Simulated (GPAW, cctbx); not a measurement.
# What do these deviations say about the bonding?

FeO, Fm-3m (no. 225), a = 4.3218 Å, b = 4.3218 Å, c = 4.3218 Å, α = 90.00°, β = 90.00°, γ = 90.00°.

```
atom  mult.    x  y  z
 Fe1      4    0  0  0
  O1      4  1/2  0  0
```

The structure was built from the rock-salt structure type, with a starting volume within about 10 % of a database entry's, and then relaxed; it need not be the stable form.

Absolute values of the static structure factors of the conventional cell from DFT (PBE, GPAW) against free spherical atoms, in electrons:

| hkl | d (Å) | free atoms | crystal |
| --- | --- | --- | --- |
| 111 | 2.495 | 57.49 | 56.73 |
| 020 | 2.161 | 95.80 | 96.91 |
| 022 | 1.528 | 78.32 | 78.72 |
| 131 | 1.303 | 44.37 | 44.65 |
| 222 | 1.248 | 67.24 | 67.41 |
| 040 | 1.081 | 59.48 | 59.42 |
| 133 | 0.992 | 36.42 | 36.60 |
| 042 | 0.966 | 53.78 | 53.76 |

**Question.** Which way does charge move, and which reflections show it best?

Project each element's phase sum on the total phase. |F| rises if density moves to atoms that scatter in phase and falls if it moves to atoms that scatter against it; the rule is for low angles, since changes of shape take over beyond. Where all elements are in phase the terms compete, and the compactness of the donor's and the acceptor's density matters too.

| hkl | Fe in phase | O in phase | change (e) | (%) |
| --- | --- | --- | --- | --- |
| 111 | +4.0 | -4.0 | -0.76 | -1.3 |
| 020 | +4.0 | +4.0 | +1.11 | +1.2 |
| 022 | +4.0 | +4.0 | +0.40 | +0.5 |
| 131 | +4.0 | -4.0 | +0.28 | +0.6 |
| 222 | +4.0 | +4.0 | +0.17 | +0.3 |
| 040 | +4.0 | +4.0 | -0.06 | -0.1 |
| 133 | +4.0 | -4.0 | +0.18 | +0.5 |
| 042 | +4.0 | +4.0 | -0.03 | 0.0 |

Low-angle reflections that set elements apart and change by more than 0.05 e: 111. The sign fits a gain of density on O and a loss on Fe. The best witness is 111, -1.3 %, where O enters with -4.0. The real-space density agrees: Voronoi charges Fe +0.26, O -0.26 e. The shortest bond, Fe–O, has Δρ = 0.00 e/Å³ at its midpoint, low for a shared bond; with the charge transfer this is a polar contact. Limits: a ferromagnetic start is the only order tried, and the real ground state may be antiferromagnetic or insulating; no Hubbard U on Fe.

Measured cost of the runs behind these results (FeO), on shared hosts:

| program | run | level | atoms | k-mesh | cutoff | hardware | wall time |
| --- | --- | --- | --- | --- | --- | --- | --- |
| GPAW | relaxation | PBE, spin-polarised | 2 | 6×6×6 | 900 eV | 4 MPI ranks of Arm Neoverse V1 | 17 s |
| GPAW | SCF and density | PBE, spin-polarised | 2 | 8×8×8 | 550 eV | 4 MPI ranks of Arm Neoverse V1 | 8.2 s |
| cctbx | structure factors | – | – | – | – | 1 thread of Arm Neoverse V1 | 0.27 s |

Each time is that of one step. Some steps read the files of earlier runs, which need not all be listed here.

[Outputs are excerpts: Python notices, other lines and further rows are left out; steps that failed or that the build refused (PBEsol, TPSS) are not shown.]

[Logs are printed without paths, hosts, clocks, repeated set-up lines and the standing remarks that a program may print on its own settings, such as how far it seeks lower states.]
